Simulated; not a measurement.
# Polarity and tunnelling in Ru/BeO/Pd, part 4 of 6

Both polarities of the barrier in Ru/BeO/Pd, relaxed and compared. The lower electrode is Ru hcp(0001), the upper one Pd fcc(111); the barrier is BeO wurtzite(0001) (whole bilayers). In the first transport cell, after relaxation, the nearest pair of electrode and barrier is Ru–O at 2.15 Å, along the normal, at the lower face and Pd–Be at 2.39 Å, along the normal, at the upper one. All share a net of side 2.71 Å, which strains the lower electrode by -0.4 %, the upper one by -2.7 % and the barrier by +0.0 %, against typed lattice constants near PBE's. The first steps treat the bulk electrodes alone.

PBE DFT, plane waves, PAW files (the session's first sound run).

So far, transmission at the Fermi level (a spin, zone mean): step 5 (transmission over a wide range of energy, polarity O face …) 5.5e-5.

### 6. Conductance, polarity O face on the lower electrode, gap between the electrodes 11.64 Å

Level of this step: PBE DFT, plane waves, PAW files; ballistic transmission by layer matching between semi-infinite leads.

The conductance needs T(E) within ten thermal energies of the Fermi level, on steps under 1.5 kT, and a finer mesh (36×36), since the current can rest on few wavevectors.

input.yaml

```yaml
crystal:
  lattice:
    - [2.71, 0.0, 0.0]
    - [-1.355, 2.3469288443, 0.0]
    - [0.0, 0.0, 63.4816920735]
  atoms:
    - { symbol: Ru, position: [0.33333333, 0.66666667, 0.1102680123] }
    - { symbol: Ru, position: [0.0, 0.0, 0.1441870464] }
    - { symbol: Ru, position: [0.33333333, 0.66666667, 0.1781060804] }
    - { symbol: Ru, position: [0.0, 0.0, 0.2120251145] }
    - { symbol: Ru, position: [0.33333333, 0.66666667, 0.2459441486] }
    - { symbol: Ru, position: [0.0, 0.0, 0.2798631827] }
    - { symbol: Ru, position: [0.33333333, 0.66666667, 0.3137822168] }
    - { symbol: Ru, position: [0.0, 0.0, 0.3477012509] }
    - { symbol: Ru, position: [0.33333333, 0.66666667, 0.381620285] }
    - { symbol: Ru, position: [0.0, 0.0, 0.4155393191] }
    - { symbol: Ru, position: [0.33333333, 0.66666667, 0.4480039893] }
    - { symbol: O, position: [0.33333333, 0.66666667, 0.4818035845] }
    - { symbol: Be, position: [0.66666667, 0.33333333, 0.4893613695] }
    - { symbol: O, position: [0.66666667, 0.33333333, 0.5161000093] }
    - { symbol: Be, position: [0.33333333, 0.66666667, 0.5242114194] }
    - { symbol: O, position: [0.33333333, 0.66666667, 0.5507952143] }
    - { symbol: Be, position: [0.66666667, 0.33333333, 0.5589032864] }
    - { symbol: O, position: [0.66666667, 0.33333333, 0.5855899629] }
    - { symbol: Be, position: [0.33333333, 0.66666667, 0.5936787186] }
    - { symbol: Pd, position: [0.33333333, 0.66666667, 0.6312945196] }
    - { symbol: Pd, position: [0.66666667, 0.33333333, 0.6687195947] }
    - { symbol: Pd, position: [0.0, 0.0, 0.7055549935] }
    - { symbol: Pd, position: [0.33333333, 0.66666667, 0.7423903924] }
    - { symbol: Pd, position: [0.66666667, 0.33333333, 0.7792257912] }
    - { symbol: Pd, position: [0.0, 0.0, 0.81606119] }
    - { symbol: Pd, position: [0.33333333, 0.66666667, 0.8528965889] }
    - { symbol: Pd, position: [0.66666667, 0.33333333, 0.8897319877] }
kpoints:
  mp_grid: { grid: [12, 12, 1] }
scf:
  occupations: { method: fermi_dirac, width: 0.1 }
  max_iter: 150
hamiltonian:
  xc: pbe
output:
  transmission:
    kmesh: [36, 36]
    e_range: [-0.26, 0.27]
    de: 0.0375
    leads: [[4, 6], [23, 24]]
```

The run is started by

```console
$ dft run input.yaml --threads 4 --pin off --max-ram 12288MiB --backend cpu --events-out ev --progress --plain --runs-dir out
```

Numbers of over 12 decimals in the logs are rounded to 6 here.

The program printed:

```text
[...]
Crystal: 27 atoms, lattice volume = 403.755 Å³
Basis set: ecut = 420 eV, 7983 PW (Γ)
Bands: 212, of which v1, the nominal top of the filled ones, is band 176 counted from 1 (175 counted from 0)
Symmetry: 6 space group operations
[...]
k-points: 19 of 144 (time reversal used)
[...]
SCF iter   1: F=—  HF=-123099.218068 eV  |F-HF|=—  |Δ(HF+E_count)|=         —  Δρ=4.19e-2  dr2=1.06e3  ethr=1.77e-3  ⟨swp⟩=7.3  Hψ=16375  notcnv=0  defer=84
[...]
SCF iter  12: F=-123098.286772 eV  HF=-123098.286772 eV  |F-HF|=3.37e-8  |Δ(HF+E_count)|=   1.30e-9  Δρ=1.34e-6  dr2=3.60e-8  ethr=2.84e-11  ⟨swp⟩=2.5  Hψ=7613  notcnv=0
SCF 1 converged in 12 iterations: F = -123098.286772 eV  dr2 = 3.60e-8
[...]
transmission: 788 of 7874 steps passed
transmission: 1575 of 7874 steps passed
[...]
transmission: 7874 of 7874 steps passed
SCF converged after 12 iterations
Free energy (F): -123098.286772 eV
[...]
Internal energy: -123097.503195 eV  (E = F + TS)
E sigma→0 (E₀):  -123097.894984 eV
Entropy (-TS):   -0.783577 eV (-29.021 meV/atom)
Fermi energy:    14.706037 eV
[...]
--- Band table (eV; the first three rows and the last of 19) ---
  k-point 0: bands = [... 172 lower, 13.7032, 13.8144, 13.8144, 13.9917, 14.0262, 14.0262, 14.0561, 14.0561, ... 32 higher]
  k-point 1: bands = [... 172 lower, 13.6219, 13.6482, 13.7018, 13.8097, 13.8975, 13.9120, 13.9879, 14.0247, ... 32 higher]
  k-point 2: bands = [... 172 lower, 13.4687, 13.5025, 13.5884, 13.6173, 13.6863, 13.7816, 13.8799, 13.8915, ... 32 higher]
  k-point 18: bands = [... 172 lower, 14.4694, 14.9435, 15.3056, 15.4983, 15.6803, 15.6917, 15.7422, 15.7567, ... 32 higher]
--- Transmission ---
  basis      : 55 plane waves across, 62 finite elements along
  points     : 127, standing for a mesh of 36 x 36
  filling    : by the input's occupations and mesh, since the crystals that have channels conduct as metals do. If one of these is a semiconductor, that mesh has misplaced its level
[...]
filled         : 9.3 meV over the level at which it is neutral
    channels       : 1.344136e0 a spin
    conductance    : 1.6394e15 S/m² at 300 K; may be off by some 0.0 % by where its bands' edges are placed, 3.5 % from the k-mesh, 0.3 % from the distance to neutral
    slowest decay  : 0.0531 /Å at (0.3056, 0.0000)
[...]
filled         : 18.7 meV over the level at which it is neutral
    channels       : 1.007716e0 a spin
[...]
slowest decay  : 0.0068 /Å at (0.2222, 0.1389)
  junction   : crystal 0 to crystal 1, 17.39 to 47.60 Å
    transmission   : 5.358953e-5 a spin
    conductance    : 6.5515e10 S/m² at 300 K (6.7901e10 on every other point, 6.5350e10 on every other energy)
    error estimate : 0.3 % from the energy spacing and 661.5 % from band edges of the leads and from resonances (wavevectors taken as independent; lower de), 20.6 % from the k-mesh, 39.8 % from the steps of its leads' Hamiltonians or their offsets (lay more layers), 1.9 % from the distance to neutral
    resistance     : 1.5263e1 Ω µm² beyond half of each lead's own
```

It took 5.4 min on 4 threads of Arm Neoverse V2, shared host; peak memory 2.5 GiB; 13 min of CPU time.

Numbers from this step:

```yaml
transmission_at_the_fermi_level_a_spin_zone_mean: 5.36e-5
channels_of_the_lower_lead: 1.344
channels_of_the_upper_lead: 1.008
ballistic_conductance_of_the_lower_lead: 1.64e15 S/m²
ballistic_conductance_of_the_upper_lead: 1.28e15 S/m²
junction_conductance: 6.55e10 S/m²
error_estimates_by_source_in_the_log_s_order: 0.3, 661.5, 20.6, 39.8, 1.9 %
resistance_area_product_beyond_the_leads: 15.26 Ω um²
```

One spin. Transmission, zone mean against energy, zero at the Fermi level:

```
energy (eV)  transmission, zone mean
     -0.260                   8.4e-5
     -0.223                   7.6e-5
     -0.185                   6.8e-5
     -0.147                   6.6e-5
     -0.110                   6.0e-5
     -0.072                   5.7e-5
     -0.035                   5.5e-5
      0.003                   5.4e-5
      0.040                   5.1e-5
      0.077                   4.7e-5
      0.115                   4.8e-5
      0.152                   5.0e-5
      0.190                   4.7e-5
      0.228                   4.2e-5
      0.265                   4.6e-5
```

One spin. Open channels, zone mean against energy, zero at the Fermi level:

```csv
energy (eV),lower lead,upper lead
-0.260,1.43,1.81
-0.223,1.42,1.70
-0.185,1.48,1.59
-0.147,1.46,1.46
-0.110,1.43,1.33
-0.072,1.39,1.27
-0.035,1.35,1.15
0.003,1.34,1.01
0.040,1.31,0.952
0.077,1.32,0.924
0.115,1.40,0.864
0.152,1.37,0.853
0.190,1.34,0.769
0.228,1.33,0.704
0.265,1.32,0.542
```

Transmission over k1 and k2. At 0.0025 eV from the Fermi level; zeros and values more than six decades under the largest are shown at that floor.

log10 of the mean of each cell; the least values stand at a floor. Values, 12 rows by 16 columns:
```
-4.3 -4.4 -4.4 -5.7 -7.2 -5.9 -4.9 -4.2 -4.4 -4.6 -5.6 -5.9 -6.4 -6.0 -5.7 -4.8
-4.7 -4.4 -5.0 -5.5 -5.9 -5.8 -5.9 -5.1 -4.6 -4.4 -5.4 -6.0 -7.3 -8.2 -6.8 -5.9
-5.8 -6.0 -5.5 -4.4 -4.3 -4.3 -4.4 -4.4 -4.5 -5.0 -5.9 -5.9 -6.4 -6.9 -7.2 -6.3
-5.7 -8.2 -5.9 -4.2 -5.2 -5.0 -4.7 -4.7 -5.0 -4.5 -4.6 -6.8 -6.1 -5.7 -6.0 -5.8
-4.7 -5.5 -5.9 -4.2 -5.2 -4.4 -4.2 -4.2 -4.2 -4.6 -4.6 -4.4 -6.0 -5.4 -4.7 -5.1
-4.3 -4.3 -5.0 -4.4 -5.0 -4.5 -4.2 -2.7 -2.6 -3.8 -4.5 -5.0 -4.4 -4.8 -4.4 -4.3
-4.3 -4.4 -4.4 -5.0 -4.4 -5.0 -4.4 -3.5 -2.8 -3.5 -4.2 -4.9 -4.6 -4.6 -4.6 -4.3
-5.3 -5.4 -5.4 -5.7 -5.4 -4.4 -4.7 -4.6 -4.2 -4.2 -4.3 -5.0 -4.6 -4.4 -6.5 -5.6
-5.9 -6.3 -6.2 -5.9 -6.9 -6.5 -4.5 -4.5 -5.0 -5.1 -5.1 -5.2 -4.5 -4.5 -8.2 -6.6
-5.8 -6.6 -8.2 -7.0 -6.0 -5.6 -5.7 -4.9 -4.6 -4.4 -4.3 -4.4 -4.4 -5.1 -5.8 -5.6
-5.1 -6.2 -6.8 -7.4 -6.5 -5.9 -4.8 -4.3 -4.6 -4.7 -6.6 -8.2 -6.4 -4.8 -4.3 -4.4
-4.3 -4.9 -5.5 -5.9 -6.0 -5.7 -5.0 -4.2 -4.3 -4.5 -5.4 -6.0 -6.0 -5.4 -4.5 -4.2
```
Columns: k1 (b1) from -0.5 to 0.472; rows upwards: k2 (b2) from -0.5 to 0.472.

G = 6.6e10 S/m² (1/G = 15.3 Ω µm²). Apart from band edges and resonances, the largest error estimate is 40 %, from the leads' potential steps. For edges and narrow resonances that could lie between the energies solved the program puts 662 %, while dropping every other energy moves G by 0.3 %. In the worse lead the potential repeats within 49 meV, which the program flags as too much for a lead, so G carries that doubt. By hand, Landauer's formula with T at one energy: G = (e²/h) ΣT / A = 3.874e-5 S × 1.1e-4 / 6.360 Å² = 6.5e10 S/m², with T summed over both spins. The printed value averages T over the Fermi window and is 1.0 times this.

### 7. Relaxation, polarity Be face on the lower electrode

This step: PBE DFT, plane waves, PAW files.

System of this step: Ru/BeO/Pd. The cell holds 16 atoms: 4 Ru, 4 Be, 4 O and 4 Pd. Cell: a = 2.710 Å, b = 2.710 Å, c = 41.117 Å, α = 90.0°, β = 90.0°, γ = 120.0°. Vacuum lies along c.

The new interface needs a relaxation of its own, since bond lengths at the faces set the dipole and the overlap. A short slab in vacuum serves: only the barrier and the layers next to it are taken over, and later cells can add or drop layers in the barrier's middle. The dipole correction removes the field that unlike faces would set up across the vacuum.

input.yaml

```yaml
crystal:
  lattice:
    - [2.71, 0.0, 0.0]
    - [-1.355, 2.3469288443, 0.0]
    - [0.0, 0.0, 41.1173549288]
  atoms:
    - { symbol: Ru, position: [0.0, 0.0, 0.1945650447] }
    - { symbol: Ru, position: [0.33333333, 0.66666667, 0.2468670526] }
    - { symbol: Ru, position: [0.0, 0.0, 0.2991690604] }
    - { symbol: Ru, position: [0.33333333, 0.66666667, 0.3514710683] }
    - { symbol: Be, position: [0.33333333, 0.66666667, 0.4115430258] }
    - { symbol: O, position: [0.66666667, 0.33333333, 0.4247053511] }
    - { symbol: Be, position: [0.66666667, 0.33333333, 0.4650484131] }
    - { symbol: O, position: [0.33333333, 0.66666667, 0.4782107384] }
    - { symbol: Be, position: [0.33333333, 0.66666667, 0.5185538004] }
    - { symbol: O, position: [0.66666667, 0.33333333, 0.5317161257] }
    - { symbol: Be, position: [0.66666667, 0.33333333, 0.5720591877] }
    - { symbol: O, position: [0.33333333, 0.66666667, 0.585221513] }
    - { symbol: Pd, position: [0.33333333, 0.66666667, 0.6362948372] }
    - { symbol: Pd, position: [0.66666667, 0.33333333, 0.6926748766] }
    - { symbol: Pd, position: [0.0, 0.0, 0.7490549159] }
    - { symbol: Pd, position: [0.33333333, 0.66666667, 0.8054349553] }
kpoints:
  mp_grid: { grid: [12, 12, 1] }
scf:
  occupations: { method: fermi_dirac, width: 0.1 }
  max_iter: 150
hamiltonian:
  xc: pbe
efield:
  axis: 3
  dipole_correction: true
relax:
  f_tol: 0.04
  max_steps: 90
output:
  forces: true
```

The program printed:

```text
[...]
Crystal: 16 atoms, lattice volume = 261.514 Å³
Basis set: ecut = 420 eV, 5183 PW (Γ), exchange–correlation on 40×40×576 points (8 copies of the dense FFT grid, shifted against one another)
Bands: 101, of which v1, the nominal top of the filled ones, is band 84 counted from 1 (83 counted from 0)
Symmetry: 6 space group operations
[...]
k-points: 19 of 144 (time reversal used)
[...]
SCF iter   1: F=—  HF=-54057.540731 eV  |F-HF|=—  |Δ(HF+E_count)|=         —  Δρ=5.72e-2  dr2=7.58e2  ethr=1.77e-3  p=0.047 e·Å  D=3.27e-2 V/Å  ΔV_dip=-1.35 eV  dr2_dipole=9.15e2  V_vac-E_F(+/−)=4.13/5.46 eV  ⟨swp⟩=7.7  Hψ=8729  notcnv=0  defer=29
[...]
SCF iter  13: F=-54054.911123 eV  HF=-54054.911131 eV  |F-HF|=7.68e-6  |Δ(HF+E_count)|=   1.11e-6  Δρ=1.13e-5  dr2=3.72e-6  ethr=2.38e-8  p=-0.005 e·Å  D=-3.53e-3 V/Å  ΔV_dip=0.15 eV  dr2_dipole=4.62e-6  V_vac-E_F(+/−)=5.29/5.15 eV  ⟨swp⟩=3.1  Hψ=6548  notcnv=0
SCF 1 converged in 13 iterations: F = -54054.911123 eV  dr2 = 3.72e-6
[...]
relax step   1: F+E_penalty+E_count = -54054.91112320 eV  Δ(F+E_penalty+E_count) = +0.000e0 eV  max|allowed force component| = 1.053e0 eV/Å  Δτ_max = 0.0000 Å  (13 SCF iters, dr2 threshold 4.00e-5 eV, accepted)
[...]
SCF iter   1: F=—  HF=-54055.082305 eV  |F-HF|=—  |Δ(HF+E_count)|=         —  Δρ=1.38e-2  dr2=9.97e0  ethr=3.10e-3  p=-0.005 e·Å  D=-3.53e-3 V/Å  ΔV_dip=0.15 eV  dr2_dipole=5.02e0  V_vac-E_F(+/−)=5.28/5.13 eV  ⟨swp⟩=4.0  Hψ=4235  notcnv=0  defer=62
[...]
SCF iter   7: F=-54054.979564 eV  HF=-54054.979607 eV  |F-HF|=4.28e-5  |Δ(HF+E_count)|=   4.84e-6  Δρ=5.62e-5  dr2=3.56e-5  ethr=4.12e-8  p=-0.009 e·Å  D=-6.05e-3 V/Å  ΔV_dip=0.25 eV  dr2_dipole=1.54e-5  V_vac-E_F(+/−)=5.31/5.06 eV  ⟨swp⟩=4.0  Hψ=7475  notcnv=0
SCF 2 converged in 7 iterations: F = -54054.979564 eV  dr2 = 3.56e-5
relax step   2: F+E_penalty+E_count = -54054.97956404 eV  Δ(F+E_penalty+E_count) = -6.844e-2 eV  max|allowed force component| = 5.609e-1 eV/Å  Δτ_max = 0.1425 Å  (7 SCF iters, dr2 threshold 6.93e-5 eV, accepted)
[...]
SCF iter   7: F=-54055.021078 eV  HF=-54055.021082 eV  |F-HF|=4.08e-6  |Δ(HF+E_count)|=   2.82e-6  Δρ=3.00e-5  dr2=6.35e-6  ethr=1.17e-8  p=-0.008 e·Å  D=-5.54e-3 V/Å  ΔV_dip=0.23 eV  dr2_dipole=1.25e-7  V_vac-E_F(+/−)=5.31/5.08 eV  ⟨swp⟩=4.4  Hψ=6132  notcnv=0
SCF 3 converged in 7 iterations: F = -54055.021078 eV  dr2 = 6.35e-6
relax step   3: F+E_penalty+E_count = -54055.02107826 eV  Δ(F+E_penalty+E_count) = -4.151e-2 eV  max|allowed force component| = 3.541e-1 eV/Å  Δτ_max = 0.0529 Å  (7 SCF iters, dr2 threshold 1.97e-5 eV, accepted)
[...]
relax step   4: F+E_penalty+E_count = -54055.04844047 eV  Δ(F+E_penalty+E_count) = -2.736e-2 eV  max|allowed force component| = 1.900e-1 eV/Å  Δτ_max = 0.0478 Å  (7 SCF iters, dr2 threshold 3.56e-5 eV, accepted)
[...]
relax step   5: F+E_penalty+E_count = -54055.05005575 eV  Δ(F+E_penalty+E_count) = -1.615e-3 eV  max|allowed force component| = 2.981e-1 eV/Å  Δτ_max = 0.0356 Å  (8 SCF iters, dr2 threshold 1.04e-5 eV, accepted)
[...]
relax step   6: F+E_penalty+E_count = -54055.05566363 eV  Δ(F+E_penalty+E_count) = -5.608e-3 eV  max|allowed force component| = 3.052e-2 eV/Å  Δτ_max = 0.0292 Å  (8 SCF iters, dr2 threshold 2.56e-5 eV, accepted)
[...]
SCF iter   5: F=-54055.055666 eV  HF=-54055.055666 eV  |F-HF|=1.58e-8  |Δ(HF+E_count)|=   1.94e-8  Δρ=2.64e-6  dr2=2.54e-8  ethr=5.95e-11  p=-0.008 e·Å  D=-5.53e-3 V/Å  ΔV_dip=0.23 eV  dr2_dipole=2.50e-10  V_vac-E_F(+/−)=5.31/5.08 eV  ⟨swp⟩=3.3  Hψ=7761  notcnv=0
SCF 7 converged in 5 iterations: F = -54055.055666 eV  dr2 = 2.54e-8
relax step   7: F+E_penalty+E_count = -54055.05566585 eV  Δ(F+E_penalty+E_count) = -2.226e-6 eV  max|allowed force component| = 3.111e-2 eV/Å  Δτ_max = 0.0000 Å  (5 SCF iters, accepted)
SCF converged after 5 iterations
Free energy (F): -54055.055666 eV
[...]
Internal energy: -54054.621996 eV  (E = F + TS)
E sigma→0 (E₀):  -54054.838831 eV
Entropy (-TS):   -0.433670 eV (-27.104 meV/atom)
Fermi energy:    9.393604 eV
Dipole field:    D = -0.005510 V/Å  (p = -0.007963 e·Å, saw-weighted, corrected)
Work function:   Φ+ = 5.3094 eV   Φ− = 5.0828 eV
[...]
--- Forces (eV/Å), atoms counted from 1 ---
  atom   1  Ru     0.00000000    -0.00000000    -0.00353747
  atom   2  Ru     0.00000000    -0.00000000     0.00159564
  atom   3  Ru    -0.00000000     0.00000000     0.00436934
  atom   4  Ru     0.00000000    -0.00000000     0.00205028
  atom   5  Be     0.00000000    -0.00000000     0.01132079
  atom   6  O      0.00000000    -0.00000000     0.01175804
  atom   7  Be     0.00000000     0.00000000    -0.01291361
  atom   8  O     -0.00000000     0.00000000     0.00954198
  atom   9  Be     0.00000000    -0.00000000     0.01375863
  atom  10  O      0.00000000    -0.00000000    -0.02319964
  atom  11  Be     0.00000000     0.00000000     0.01299823
  atom  12  O      0.00000000     0.00000000    -0.03111227
  atom  13  Pd    -0.00000000     0.00000000    -0.00479639
  atom  14  Pd     0.00000000    -0.00000000     0.00204418
  atom  15  Pd     0.00000000    -0.00000000     0.00058128
  atom  16  Pd     0.00000000    -0.00000000     0.00550206
  max |Σ_I F_I| component: 3.89e-5 eV/Å
--- Relaxed structure (7 steps of the walk, 7 accepted, 0 SCFs on fresh bases) ---
  F+E_penalty+E_count = -54055.05566585 eV   max|allowed force component| = 3.111e-2 eV/Å
  atoms:
    - { symbol: Ru, position: [7.197583909238303e-18, -4.8572257327350605e-17, 0.192320] }
    - { symbol: Ru, position: [0.333333, 0.666667, 0.243133] }
    - { symbol: Ru, position: [4.085209715809733e-18, -4.857225732735059e-17, 0.295324] }
    - { symbol: Ru, position: [0.333333, 0.666667, 0.346595] }
    - { symbol: Be, position: [0.333333, 0.666667, 0.412752] }
    - { symbol: O, position: [0.666667, 0.333333, 0.424087] }
    - { symbol: Be, position: [0.666667, 0.333333, 0.466461] }
    - { symbol: O, position: [0.333333, 0.666667, 0.477962] }
    - { symbol: Be, position: [0.333333, 0.666667, 0.520162] }
    - { symbol: O, position: [0.666667, 0.333333, 0.531686] }
    - { symbol: Be, position: [0.666667, 0.333333, 0.574158] }
    - { symbol: O, position: [0.333333, 0.666667, 0.584716] }
    - { symbol: Pd, position: [0.333333, 0.666667, 0.638369] }
    - { symbol: Pd, position: [0.666667, 0.333333, 0.694843] }
    - { symbol: Pd, position: [1.6336717268439835e-17, -4.857225732735059e-17, 0.751508] }
    - { symbol: Pd, position: [0.333333, 0.666667, 0.808514] }
```

Run time: 72 s. Hardware: 4 threads; peak memory 1.1 GiB.

Relaxation path:

```csv
step,energy less that of the first step (eV),largest force component (eV/Å)
1,0.0000,1.0528
2,-0.0684,0.5609
3,-0.1100,0.3541
4,-0.1373,0.1900
5,-0.1389,0.2981
6,-0.1445,0.0305
7,-0.1445,0.0311
```

The run keeps the 6 symmetry operations that it works with, so distortions that break them were not tested.

The atoms that moved most (Å):

```csv
atom,dx,dy,dz,length
Ru4,0.000,0.000,-0.200,0.200
Ru3,0.000,0.000,-0.158,0.158
Ru2,0.000,0.000,-0.154,0.154
Pd16,0.000,0.000,0.127,0.127
Pd15,0.000,0.000,0.101,0.101
Ru1,0.000,0.000,-0.092,0.092
Pd14,0.000,0.000,0.089,0.089
Be11,0.000,0.000,0.086,0.086
```

Final coordinates:

```cif
data_structure
_symmetry_space_group_name_H-M 'P 1'
_symmetry_Int_Tables_number 1
_cell_length_a 2.7100
_cell_length_b 2.7100
_cell_length_c 41.1174
_cell_angle_alpha 90.000
_cell_angle_beta 90.000
_cell_angle_gamma 120.000
_cell_volume 261.51
loop_
_atom_site_label
_atom_site_type_symbol
_atom_site_fract_x
_atom_site_fract_y
_atom_site_fract_z
_atom_site_occupancy
Ru1 Ru 0.00000 0.00000 0.19232 1
Ru2 Ru 0.33333 0.66667 0.24313 1
Ru3 Ru 0.00000 0.00000 0.29532 1
Ru4 Ru 0.33333 0.66667 0.34660 1
Be5 Be 0.33333 0.66667 0.41275 1
O6 O 0.66667 0.33333 0.42409 1
Be7 Be 0.66667 0.33333 0.46646 1
O8 O 0.33333 0.66667 0.47796 1
Be9 Be 0.33333 0.66667 0.52016 1
O10 O 0.66667 0.33333 0.53169 1
Be11 Be 0.66667 0.33333 0.57416 1
O12 O 0.33333 0.66667 0.58472 1
Pd13 Pd 0.33333 0.66667 0.63837 1
Pd14 Pd 0.66667 0.33333 0.69484 1
Pd15 Pd 0.00000 0.00000 0.75151 1
Pd16 Pd 0.33333 0.66667 0.80851 1
```

This step gave:

| Property | Result |
| --- | --- |
| free energy | -54055.0557 eV |
| Fermi energy | 9.394 eV |
| work function, upper face | 5.309 eV |
| work function, lower face | 5.083 eV |
| dipole moment | -0.007963 e·Å |
| dipole field | -0.005510 V/Å |

The largest force component on a free atom ends at 0.031 eV/Å. The work functions of the outer faces are 5.08 and 5.31 eV.

(Part 4 of 6 ends here.)

[Logs are printed without paths, hosts, clocks, repeated set-up lines and the standing remarks that a program may print on its own settings, such as how far it seeks lower states.]

[Hosts, paths, dates, database ids (printed as entryN), source tags and the programs' standing remarks are cut or masked in the printed files.]
